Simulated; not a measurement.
# SnO2 (model cell, started as CdI2 type): phonon inputs changed

Aim: a phonon run on SnO2 (model cell, started as CdI2 type) at the usual settings, then tests of other inputs against it.

Calculated with an electronic-structure code; DFT PBE, scalar-relativistic, plane waves, PAW.

The structure was built from a prototype and need not be the compound's stable phase.

## (1) Set-up

Symmetry: P-3m1, No. 164, trigonal system. The conventional cell has a = 3.228 Å, b = 3.228 Å, c = 5.524 Å, α = 90.00°, β = 90.00°, γ = 120.00°. Sn has 6 O at 2.12 Å nearest. O has 3 Sn at 2.12 Å nearest. Farther neighbours and most contacts between anions are not listed.

## (2) Zone-centre response

The cell comes from relaxations at this level that are not shown. The zone centre comes first: it holds the modes that light can see, as far as symmetry allows. The response to a homogeneous field gives the Born charges and the dielectric tensor, and its change with displacement the Raman tensors.

input.yaml

```yaml
crystal:
  lattice:
    - [3.2279749001, 0.0, 0.0]
    - [-1.6139874501, 2.7955082663, 0.0]
    - [0.0, 0.0, 5.5239656407]
  atoms:
    - { symbol: Sn, position: [0.0, 0.0, 0.0] }
    - { symbol: O, position: [0.3333333333, 0.6666666667, 0.1831356204] }
    - { symbol: O, position: [0.6666666667, 0.3333333333, 0.8168643796] }
kpoints:
  mp_grid: { grid: [9, 9, 6] }
hamiltonian:
  xc: pbe
scf:
  occupations: { method: fixed }
output:
  eigenvalues: true
phonons:
  method: dfpt
  dielectric: true
  rigid_motions: translations
  raman: true
```

On the command line:

```console
$ dft run input.yaml --threads 4 --pin off --max-ram 7168MiB --backend cpu --events-out ev --progress --plain --runs-dir out
```

Numbers of over 12 decimals in the logs are rounded to 6 here.

The log of the run:

```text
Engine: dft, aarch64-unknown-linux-gnu
Pseudopotentials: kind: paw
Pseudopotential: Sn, paw, valence charge 14, recommended cutoff 420 eV (normal), Sn.paw
Pseudopotential: O, paw, valence charge 6, recommended cutoff 420 eV (normal), O.paw
Functional definition: PBE
  parameter kappa = 0.804
  parameter beta = 0.066725
  exchange = pbe_x(kappa = kappa, mu = beta*pi^2/3)
  correlation = pbe_c(beta = beta)
Crystal: 3 atoms, lattice volume = 49.847 Å³
Basis set: ecut = 420 eV, 991 PW (Γ), exchange–correlation on 48×48×80 points (8 copies of the dense FFT grid, shifted against one another)
Bands: 17, of which v1, the nominal top of the filled ones, is band 13 counted from 1 (12 counted from 0)
Symmetry: 12 space group operations
k-points: 140 of 486 (irreducible under 2 space group operations, time reversal used)
Non-local potential: Sn, projectors of the file, l = 0: 2, l = 1: 2, l = 2: 2, l = 3: 2
Non-local potential: O, projectors of the file, l = 0: 2, l = 1: 2, l = 2: 1
PAW form: soft (Blöchl's): semilocal exchange-correlation on the pseudo side does not see the compensation charge
PAW one-centre angular grid: Sn, 590 points (default); XC on 64 Gauss nodes
PAW one-centre angular grid: O, 110 points (default); XC on 64 Gauss nodes
Initial density: superposition of atomic densities (neutral atoms: chi_scale 0, normalization atom), corrected by the library's trained network
Initial wavefunctions: pseudopotential atomic-orbital guess
Functional: x = pbe(κ = 0.804, μ = 0.219515), c = pbe(β = 0.066725)
SCF iter   1: F=—  HF=-7158.527300 eV  |F-HF|=—  |Δ(HF+E_count)|=         —  Δρ=2.32e-3  dr2=1.58e-3  ethr=1.77e-3  ⟨swp⟩=5.0  Hψ=10839  notcnv=0  defer=276
preconditioner: auto → none  [insulator: Δε(μ)=2.302 eV  Ē_g=19.536 eV  n_scr=10 (ndim 8)  ℏωp=26.8 eV  f_vac=0.272  ε∞_Penn≈2.9]
SCF iter   2: F=—  HF=-7158.526929 eV  |F-HF|=—  |Δ(HF+E_count)|=   3.71e-4  Δρ=1.06e-3  dr2=1.72e-4  ethr=6.06e-6  ⟨swp⟩=2.0  Hψ=5597  notcnv=0  defer=280
SCF iter   3: F=—  HF=-7158.527075 eV  |F-HF|=—  |Δ(HF+E_count)|=   1.46e-4  Δρ=3.80e-4  dr2=4.55e-5  ethr=6.61e-7  ⟨swp⟩=3.0  Hψ=4480  notcnv=0  defer=280
SCF iter   4: F=—  HF=-7158.527094 eV  |F-HF|=—  |Δ(HF+E_count)|=   1.91e-5  Δρ=1.85e-4  dr2=1.06e-5  ethr=1.75e-7  ⟨swp⟩=2.0  Hψ=3382  notcnv=0  defer=119
SCF iter   5: F=—  HF=-7158.527095 eV  |F-HF|=—  |Δ(HF+E_count)|=   9.64e-7  Δρ=3.17e-5  dr2=2.20e-7  ethr=4.06e-8  ⟨swp⟩=2.0  Hψ=3145  notcnv=0  defer=16
SCF iter   6: F=—  HF=-7158.527096 eV  |F-HF|=—  |Δ(HF+E_count)|=   7.65e-7  Δρ=5.11e-6  dr2=6.58e-9  ethr=8.48e-10  ⟨swp⟩=2.0  Hψ=4035  notcnv=0  defer=6
SCF iter   7: F=-7158.527096 eV  HF=-7158.527096 eV  |F-HF|=6.37e-12  |Δ(HF+E_count)|=   8.80e-9  Δρ=4.57e-7  dr2=6.93e-11  ethr=1.00e-12  ⟨swp⟩=8.3  Hψ=17752  notcnv=0
SCF 1 converged in 7 iterations: F = -7158.527096 eV  dr2 = 6.93e-11
  greatest PAW one-centre occupation: 0.996 electrons in one spin orbital (limit 2), on the Sn atom at site 0 (counted from 0), in its partial waves of l = 2
NSCF: frozen V_eff on 4 k-points
DFPT response loops at Γ: preconditioner auto → none (the input reference at scf.mixing.eps_inf says where Resta's filter doesn't serve); β = 0.50; Broyden in place of MSR1
── the response to a field inside a basis, on 14×14×8 k-points: an SCF that follows is theirs, and a resumed run solves both again ──
Bands: 14, of which v1, the nominal top of the filled ones, is band 13 counted from 1 (12 counted from 0)
k-points: 420 of 1568 (irreducible under 4 space group operations)
Initial density: handed on by an earlier stage of this run
Initial wavefunctions: pseudopotential atomic-orbital guess (no wavefunctions were taken with the density)
Eigensolver: Dense (420 Hₖ)
SCF iter   1: F=—  HF=-7158.532608 eV  |F-HF|=—  |Δ(HF+E_count)|=         —  Δρ=5.82e-4  dr2=2.48e-5  ethr=1.00e-1
preconditioner: auto → none  [insulator: Δε(μ)=2.410 eV  Ē_g=16.162 eV  n_scr=10 (ndim 8)  ℏωp=26.8 eV  f_vac=0.271  ε∞_Penn≈3.8]
SCF iter   2: F=—  HF=-7158.532626 eV  |F-HF|=—  |Δ(HF+E_count)|=   1.77e-5  Δρ=2.67e-4  dr2=9.05e-6  ethr=9.53e-8
SCF iter   3: F=—  HF=-7158.532632 eV  |F-HF|=—  |Δ(HF+E_count)|=   6.44e-6  Δρ=1.31e-4  dr2=2.57e-6  ethr=3.48e-8
SCF iter   4: F=—  HF=-7158.532633 eV  |F-HF|=—  |Δ(HF+E_count)|=   8.37e-7  Δρ=1.39e-5  dr2=3.13e-8  ethr=9.90e-9
SCF iter   5: F=—  HF=-7158.532633 eV  |F-HF|=—  |Δ(HF+E_count)|=   1.92e-8  Δρ=3.47e-6  dr2=2.51e-9  ethr=1.21e-10
SCF iter   6: F=-7158.532633 eV  HF=-7158.532633 eV  |F-HF|=3.64e-12  |Δ(HF+E_count)|=   1.06e-9  Δρ=2.27e-7  dr2=9.62e-12  ethr=9.67e-12
SCF 1 converged in 6 iterations: F = -7158.532633 eV  dr2 = 9.62e-12
DFPT response loops at Γ: mixed as the last ones told, above
DFPT response loops at Γ: mixed as the last ones told, above
SCF converged after 7 iterations
Free energy (F): -7158.527096 eV
Harris-Foulkes:  -7158.527096 eV  (|F-HF|=6.37e-12)
Internal energy: -7158.527096 eV  (E = F + TS)
E sigma→0 (E₀):  -7158.527096 eV
Fermi energy:    4.149849 eV
--- Per-component energies (eV) ---
  E_band       = -180.280069
  E_kinetic    = 537.621059
  E_local      = -2577.950255  (includes V_loc(G=0)·N_el)
  E_nonlocal   = 66.360418
  E_hartree    = 1258.458813
  E_xc         = -526.989813
  E_vxc        = -281.132832  (∫ρ·V_xc dr)
  E_paw        = -4462.352558  (= ΣΔE_a)
  E_vpaw       = -442.100985  (= ΣTr[D̂ρ^β])
  E_aug_tail   = 0.004796  (compensation charges beyond the density's cutoff)
  E_ewald      = -1453.679556
  E_smearing   = -0.000000  (= −TS)
  E_closure    = 0.000000  (closes the sum)
  Σ components = -7158.527096   (vs F -7158.527096, Δ=0.00e0)
--- Band table (eV; the first three rows and the last of 140) ---
  k-point 0: bands = [... 9 lower, 2.9757, 3.4038, 3.4038, 3.8076, 6.4527, 10.0345, 14.1172, 15.4558]
  k-point 1: bands = [... 9 lower, 2.9740, 3.4057, 3.4057, 3.6813, 6.6152, 9.9819, 14.1420, 15.4523]
  k-point 2: bands = [... 9 lower, 2.9712, 3.4095, 3.4095, 3.4496, 6.9277, 9.8618, 14.2014, 15.4456]
  k-point 139: bands = [... 9 lower, 1.2684, 2.4954, 3.6930, 4.0890, 9.7835, 12.4122, 13.4908, 15.7320]
--- Phonons (Γ-DFPT): 4 representative perturbations + reference, on 140 of 486 k-points (Σ response iterations 13) ---
  k mesh reduced under 2 symmetry operations, with k and −k counted as one. Each operation leaves every solved perturbation unchanged. A smaller set is not considered because the run solves the response to a homogeneous field
  ASR residual: 2.169e-4 → 0.000e0 eV/Å²; symmetrization residual: 1.875e-5 eV/Å²
  ASR residual per site (eV/Å²): 2.17e-4 1.45e-5 1.45e-5
  Γ frequencies (cm⁻¹): 0.00 0.00 0.00 379.49 379.49 429.85 429.85 474.55 478.02
  ε∞ (high-frequency dielectric tensor):
        4.031461    -0.000000     0.000000
       -0.000000     4.031461     0.000000
        0.000000     0.000000     2.212757
  ε⁰ (static dielectric tensor: ions relaxed, cell fixed):
        9.623317    -0.000000     0.000000
       -0.000000     9.623317     0.000000
        0.000000     0.000000     2.651802
  ε⁰ − ε∞ (ionic part):
        5.591855    -0.000000     0.000000
       -0.000000     5.591855     0.000000
        0.000000     0.000000     0.439045
  softest optical mode at Γ: 379.49 cm⁻¹; the repairs (sum rule, projections) moved no ω² at Γ by more than (1.83 cm⁻¹)²
  Born effective charges Z* (e; rows j = field, columns β = displacement):
    site 0:
         4.53443   -0.00000    0.00000
         0.00000    4.53443    0.00000
         0.00000    0.00000    1.60047
    site 1:
        -2.26721    0.00000   -0.00000
        -0.00000   -2.26721   -0.00000
        -0.00000   -0.00000   -0.80024
    site 2:
        -2.26721    0.00000   -0.00000
        -0.00000   -2.26721   -0.00000
        -0.00000   -0.00000   -0.80024
  Z* charge neutrality: 1.198e-3 e pre-enforcement
  solved inside a basis spanned on kpoints, on 14×14×8 k-points: ε∞ is read to err by 1.0e-2, Z* by 1.5e-2 e (field_mesh: kpoints solves on kpoints); Z* is corrected for what the basis lacks
  Raman tensors (in the event stream and the table raman_tensors.tsv): an entry may err by 3.8e-3 Å², one of the second-order susceptibility by 3.1e-20 pm/V (basis, points and sum rule); their sum over the sites missed zero by 8.882e-16 Å² ahead of its enforcement
  optical modes at Γ without the LO–TO term, one row a degenerate level:
      ω (cm⁻¹)  modes    IR ((D/Å)²/amu)  static Raman (Å⁴/amu)  depolarisation
        379.49      2            37.6412                 0.0000               —
        429.85      2             0.0000                 4.9892           0.750
        474.55      1             0.0000               115.3145           0.020
        478.02      1             2.3447                 0.0000               —
  optical modes at Γ + LO–TO along q̂ = [1.0000, 0.0000, 0.0000]:
      ω (cm⁻¹)  modes    IR ((D/Å)²/amu)  static Raman (Å⁴/amu)  depolarisation
        379.49      1            18.8206                 0.0000               —
        429.85      2             0.0000                 4.9892           0.750
        474.55      1             0.0000               115.3145           0.020
        478.02      1             2.3447                 0.0000               —
        586.31      1            18.8206                 0.0000               —
  optical modes at Γ + LO–TO along q̂ = [0.0000, 1.0000, 0.0000]:
      ω (cm⁻¹)  modes    IR ((D/Å)²/amu)  static Raman (Å⁴/amu)  depolarisation
        379.49      1            18.8206                 0.0000               —
        429.85      2             0.0000                 4.9892           0.750
        474.55      1             0.0000               115.3145           0.020
        478.02      1             2.3447                 0.0000               —
        586.31      1            18.8206                 0.0000               —
  optical modes at Γ + LO–TO along q̂ = [0.0000, 0.0000, 1.0000]:
      ω (cm⁻¹)  modes    IR ((D/Å)²/amu)  static Raman (Å⁴/amu)  depolarisation
        379.49      2            37.6412                 0.0000               —
        429.85      2             0.0000                 4.9892           0.750
        474.55      1             0.0000               115.3145           0.020
        523.30      1             2.3447                 0.0000               —
```

Wall time 7.7 min (4 threads of Arm Neoverse V2, shared host); peak memory 3 GiB; 30 min of CPU time.

In the SCF lines HF is the Harris–Foulkes energy and dr2 the Hartree energy of the density residual, in eV; the loop may stop once dr2 is under the threshold and the program's other checks hold. Hψ counts applications of the Hamiltonian.

Numbers from this step:

| Quantity | Value |
| --- | --- |
| gap on the k-mesh | 2.303 eV |
| volume per atom | 16.62 Å³ |
| sum-rule residual before enforcement | 2.17e-4 eV/Å² |
| miss of the charge sum rule | 0.001198 e |
| estimated error of the dielectric tensor | 0.01005 |
| estimated error of the Born charges | 0.01544 e |
| point group | -3m |
| highest optical mode at the zone centre (no LO-TO term) | 478.0 cm⁻¹ |
| lowest optical zone-centre mode | 379.5 cm⁻¹ |
| mean high-frequency dielectric constant | 3.425 |
| largest Born charge (third of the trace) | 3.556 e |
| mean static dielectric constant | 7.299 |
| top of the zone-centre spectrum with the field | 586.3 cm⁻¹ |

Without the LO-TO term. Patterns of degenerate modes are one choice out of their space. Modes at Γ, with each element's share of the kinetic energy:

```
mode  frequency (cm⁻¹)  symmetry  Sn %  O %
   1               0.0  acoustic    79   21
   2               0.0  acoustic    79   21
   3               0.0  acoustic    79   21
   4             379.5        Eu    21   79
   5             379.5        Eu    21   79
   6             429.9        Eg     0  100
   7             429.9        Eg     0  100
   8             474.6       A1g     0  100
   9             478.0       A2u    21   79
```

Displacements in mode 5 (379.5 cm⁻¹), the largest set to 1:
```
Sn1  0.00 -0.27  0.00
O2   0.00  1.00  0.00
O3   0.00  1.00  0.00
```

Displacements in mode 6 (429.9 cm⁻¹), the largest set to 1:
```
Sn1  0.00  0.00  0.00
O2  -0.29 -1.00  0.00
O3   0.29  1.00  0.00
```

Before it was imposed, the acoustic sum rule was missed by 2.2e-4 eV/Å² and the charge sum rule by 0.0012 e. Small misses are needed for a sound result but don't prove that mesh and cutoff are converged. The lowest optical mode is real, 379 cm⁻¹.

## (3) The dispersion

Stability and thermal properties need the whole zone. Linear response on a 3×3×2 q mesh gives force constants as far as a supercell of that size would, and the tensors from the zone-centre run are typed in so that the long-range dipole term is interpolated apart.

input.yaml, the sections that differ from step 2:

```yaml
phonons:
  method: dfpt
  qmesh: [3, 3, 2]
  temperatures: { t_max: 1000, t_step: 50 }
  qpath:
    path:
      - [[0.0, 0.0, 0.0], [0.5, 0.0, 0.0], [0.33333333, 0.33333333, 0.0], [0.0, 0.0, 0.0], [0.0, 0.0, 0.5], [0.5, 0.0, 0.5], [0.33333333, 0.33333333, 0.5], [0.0, 0.0, 0.5]]
      - [[0.5, 0.0, 0.5], [0.5, 0.0, 0.0]]
      - [[0.33333333, 0.33333333, 0.5], [0.33333333, 0.33333333, 0.0]]
    npoints: 10
  non_analytic_term:
    high_frequency_dielectric_tensor: [[4.0315, 0.0, 0.0], [0.0, 4.0315, 0.0], [0.0, 0.0, 2.2128]]
    born_effective_charges:
      - { species: Sn, tensor: [[4.5344, 0.0, 0.0], [0.0, 4.5344, 0.0], [0.0, 0.0, 1.6005]] }
      - { species: O, tensor: [[-2.2672, 0.0, 0.0], [0.0, -2.2672, 0.0], [0.0, 0.0, -0.8002]] }
      - { species: O, tensor: [[-2.2672, 0.0, 0.0], [0.0, -2.2672, 0.0], [0.0, 0.0, -0.8002]] }
    source: "zone-centre run at this cell"
# crystal, kpoints, hamiltonian, scf, output: as in step 2
```

The log of the run:

```text
Warning: phonons: the dynamical matrix that this run interpolates holds no multipole term above the dipole-dipole one, and a site of this crystal is no centre of inversion, so its interpolated transverse optical and acoustic branches and sound speeds can stay off near Gamma, and the density of states and the thermodynamics with them. What a run solves at a wave vector of phonons.qpoints, Gamma apart, where the deck admits one, is free of this, and under fd what a larger phonons.supercell samples
[...]
Crystal: 3 atoms, lattice volume = 49.847 Å³
Basis set: ecut = 420 eV, 991 PW (Γ), exchange–correlation on 48×48×80 points (8 copies of the dense FFT grid, shifted against one another)
Bands: 17, of which v1, the nominal top of the filled ones, is band 13 counted from 1 (12 counted from 0)
Symmetry: 12 space group operations
k-points: 62 of 486
[...]
SCF iter   1: F=—  HF=-7158.527332 eV  |F-HF|=—  |Δ(HF+E_count)|=         —  Δρ=2.33e-3  dr2=1.59e-3  ethr=1.77e-3  ⟨swp⟩=5.0  Hψ=4822  notcnv=0  defer=122
[...]
SCF iter   8: F=-7158.527096 eV  HF=-7158.527096 eV  |F-HF|=9.09e-13  |Δ(HF+E_count)|=  3.64e-12  Δρ=1.25e-7  dr2=4.81e-12  ethr=1.00e-12  ⟨swp⟩=9.1  Hψ=6555  notcnv=0
SCF 1 converged in 8 iterations: F = -7158.527096 eV  dr2 = 4.81e-12
[...]
NSCF: frozen V_eff on 62 k-points
[...]
DFPT response loops at q = (0, 0, 0) (fractional): preconditioner auto → none (the input reference at scf.mixing.eps_inf says where Resta's filter doesn't serve); β = 0.50; Broyden in place of MSR1
[...]
WARN: phonons: 18 modes above zero would be rigid motions if what is in doubt were free, and are counted in the zero-point energy, free energy, entropy and heat capacity. With what each adds to F at 1000 K, by the weight of its row in the mesh: 1.22 cm⁻¹ (-0.000 eV; rigid weight 1.000, of which rotation 0.000), 1.22 cm⁻¹ (-0.000 eV; rigid weight 1.000, of which rotation 0.000), 2.35 cm⁻¹ (-0.000 eV; rigid weight 1.000, of which rotation 0.000), 2.35 cm⁻¹ (-0.000 eV; rigid weight 1.000, of which rotation 0.000), 3.32 cm⁻¹ (-0.000 eV; rigid weight 1.000, of which rotation 0.000), 3.32 cm⁻¹ (-0.000 eV; [rest of the remark cut]
SCF converged after 8 iterations
Free energy (F): -7158.527096 eV
[...]
Internal energy: -7158.527096 eV  (E = F + TS)
E sigma→0 (E₀):  -7158.527096 eV
Fermi energy:    4.149850 eV
[...]
--- Band table (eV; the first three rows and the last of 62) ---
  k-point 0: bands = [... 9 lower, 2.9757, 3.4038, 3.4038, 3.8076, 6.4527, 10.0345, 14.1172, 15.4558]
  k-point 1: bands = [... 9 lower, 2.9740, 3.4057, 3.4057, 3.6813, 6.6152, 9.9819, 14.1420, 15.4523]
  k-point 2: bands = [... 9 lower, 2.9712, 3.4095, 3.4095, 3.4496, 6.9277, 9.8618, 14.2014, 15.4456]
  k-point 61: bands = [... 9 lower, 0.6109, 1.5731, 4.0434, 4.0434, 10.3647, 13.6226, 14.4535, 14.4535]
--- Phonons (Γ-DFPT): 4 representative perturbations + reference (Σ response iterations 13) ---
  ASR residual: 1.124e-4 → 0.000e0 eV/Å²; symmetrization residual: 3.446e-6 eV/Å²
  ASR residual per site (eV/Å²): 1.12e-4 2.76e-5 2.76e-5
  Γ frequencies (cm⁻¹): 0.00 0.00 0.00 379.49 379.49 429.85 429.85 474.55 478.02
--- Phonons (arbitrary-q DFPT): 6 irreducible q on the 3×3×2 mesh ---
  q = [0.0000, 0.0000, 0.0000] (star 1, of the zone-centre solve; hermiticity 3.25e-7, symmetrization 7.25e-11): -0.00 0.00 0.00 379.49 379.49 429.85 429.85 474.55 478.02
  q = [0.0000, 0.0000, -0.5000] (star 1, 4 solved perturbations in 404 linear systems a pass and spin channel, the states on 140 of 486 k-point pairs; hermiticity 2.82e-7, symmetrization 9.08e-10): 4.70 4.70 14.39 380.00 380.00 429.36 429.36 474.06 524.25
  q = [0.0000, 0.3333, 0.0000] (star 6, 6 solved perturbations on 270 of 486 k-point pairs; hermiticity 1.78e-7, symmetrization 5.80e-11): 72.51 135.80 228.55 351.04 390.88 450.71 473.47 505.23 566.18
[...]
sum rule: each row above includes the acoustic sum rule's correction from the zone centre's row sums; it moved no ω² by more than (0.69 cm⁻¹)²
  mesh force constants: q→R imaginary residual 0.00e0; ASR residual 1.124e-4 → 0.000e0 eV/Å²; symmetrization residual 1.421e-14 eV/Å²
  interpolated dispersion: 94 rows × 9 modes
  density of states and harmonic sums: on the 24×24×12 q-mesh, interpolated from the force constants of a 3×3×2 supercell (with the dipole–dipole term of supplied tensors)
  largest difference from the sums on the solved wave vectors: F 1.91e-2 eV, S 3.35e-5 and C_V 1.41e-5 eV/K
  zero-point energy: 0.196089 eV/cell   skipped modes (ω ≤ 0): 4, of them read as no rigid motion or as one in doubt: 1 (8.681e-4 modes/cell left out, lowest -2.03 cm⁻¹)   rigid motions above zero, counted: 18   left out of the sums: 1.45e-4 of the cell's modes: C_V's classical limit lies that fraction below 3 k_B per atom; for a crystal, a wire or a layer, F and S can be off by more, and a phonons.interpolated_qmesh denser along its periods is the remedy for the sampling
```

Elapsed: 91 s, on 4 threads; peak memory 0.85 GiB; 5.9 min of CPU time.

This step gave:

| Quantity | Value |
| --- | --- |
| sum-rule residual before enforcement | 1.12e-4 eV/Å² |
| lowest frequency on the path | -1.999 cm⁻¹ |
| highest frequency on the path or at a solved wavevector | 586.3 cm⁻¹ |
| lowest mode on the q mesh (acoustic modes at Γ apart) | 4.7 cm⁻¹ |

Frequencies (cm⁻¹) solved at each irreducible wavevector; negative means imaginary. Frequencies by wavevector, by row:

```
q in reciprocal lattice units  star  mode 1  mode 2  mode 3  mode 4  mode 5  mode 6  mode 7  mode 8  mode 9
                        0 0 0     1       0       0       0   379.5   379.5   429.9   429.9   474.6     478
                     0 0 -0.5     1     4.7     4.7    14.4     380     380   429.4   429.4   474.1   524.2
                   0 0.3333 0     6    72.5   135.8   228.6     351   390.9   450.7   473.5   505.2   566.2
                0 0.3333 -0.5     6    77.2   135.8   228.5   352.3     397   438.9   472.9   508.8   559.2
              0.3333 0.3333 0     2    89.2   233.1   233.1   388.2   388.2   404.2     514     514   538.5
           0.3333 0.3333 -0.5     2    96.7   233.1   233.1   381.3   381.3   406.5   515.5   515.5   537.4
```

Symmetry leaves 6 wavevectors to solve. The lowest mode among them, the acoustic zeros apart, lies at q = (0, 0, -0.5) and is real, 4.7 cm⁻¹.

(Continued in part 2 of 3.)

[Logs are printed without paths, hosts, clocks, repeated set-up lines and the standing remarks that a program may print on its own settings, such as how far it seeks lower states.]

[Hosts, paths, dates, database ids (printed as entryN), source tags and the programs' standing remarks are cut or masked in the printed files.]
